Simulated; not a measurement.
The system is Mo(110).

The structure is that after relaxation.

The cell holds 4 atoms: 4 Mo. Cell: a = 2.728 Å, b = 2.728 Å, c = 24.682 Å, α = 90.0°, β = 90.0°, γ = 70.5°. Vacuum lies along c.

```xyz
4
Lattice="2.2274 -1.5750 0.0000 2.2274 1.5750 0.0000 0.0000 0.0000 24.6822" Properties=species:S:1:pos:R:3
Mo    0.0000    0.0000    9.0000
Mo    2.2274    0.0000   11.2274
Mo    0.0000    0.0000   13.4770
Mo    2.2274    0.0000   15.6232
```

Method: plane-wave DFT, PBE, built-in PAW. Settings: cutoff 420 eV, 12×12×1 k-mesh, smearing width 0.1 eV, metal Mo, face 110, adsorbate H, site hollow, 4 layers, coverage 0, PAW set soft 2. Values taken over the cell's volume include its vacuum.

Running mean over 2.227 Å of the planar mean; the ramp of the sawtooth is left out.

Q: Give the electron's electrostatic potential energy less the Fermi level against z at this level of theory.

In the vacuum the potential turns flat, and its height over the Fermi level, 4.70 eV, is the work function of the face beside that plateau.

Electron's electrostatic potential energy less the Fermi level against z:

```csv
z (Å),electron's electrostatic potential energy less the Fermi level (eV)
3.5,4.70
4.0,4.69
4.5,4.69
5.0,4.68
5.5,4.65
6.0,4.55
6.5,4.23
7.0,3.21
7.5,-0.134
8.0,-5.98
8.5,-10.8
9.0,-12.4
9.5,-12.6
10.0,-12.7
10.5,-12.8
11.0,-12.9
11.5,-12.9
12.0,-12.7
12.5,-12.7
13.0,-12.8
13.5,-13.0
14.0,-13.4
14.5,-13.7
15.0,-13.3
15.5,-12.7
16.0,-11.5
16.5,-7.48
17.0,-1.49
17.5,2.59
18.0,3.99
18.5,4.41
19.0,4.54
19.5,4.58
20.0,4.59
20.5,4.60
21.0,4.60
21.5,4.60
```

Measured cost of this study's runs, whether or not they are used above (PBE, cutoff 420 eV), all on 4 threads of Arm Neoverse V1, shared host:

| run | formula | atoms | k-mesh | wall time |
| --- | --- | --- | --- | --- |
| relaxation of atoms | Mo | 4 | 12×12×1 | 26 s |
| relaxation of atoms | Mo36H | 37 | 4×4×1 | 11 min |
| relaxation of atoms and DOS | Mo16H | 17 | 6×6×1 | 3.6 min |
| relaxation of atoms and DOS | Mo8H | 18 | 6×6×1 | 5.3 min |
| relaxation of atoms | Mo4H | 5 | 12×12×1 | 31 s |

[Logs are printed without paths, hosts, clocks, repeated set-up lines and the standing remarks that a program may print on its own settings, such as how far it seeks lower states.]

[Hosts, paths, dates, database ids (printed as entryN), source tags and the programs' standing remarks are cut or masked in the printed files.]

[Maps of the electrostatic potential energy from the program leave out the sawtooth potential of an applied field or a dipole correction, so their vacuum need not be flat; planar profiles and work functions include it.]
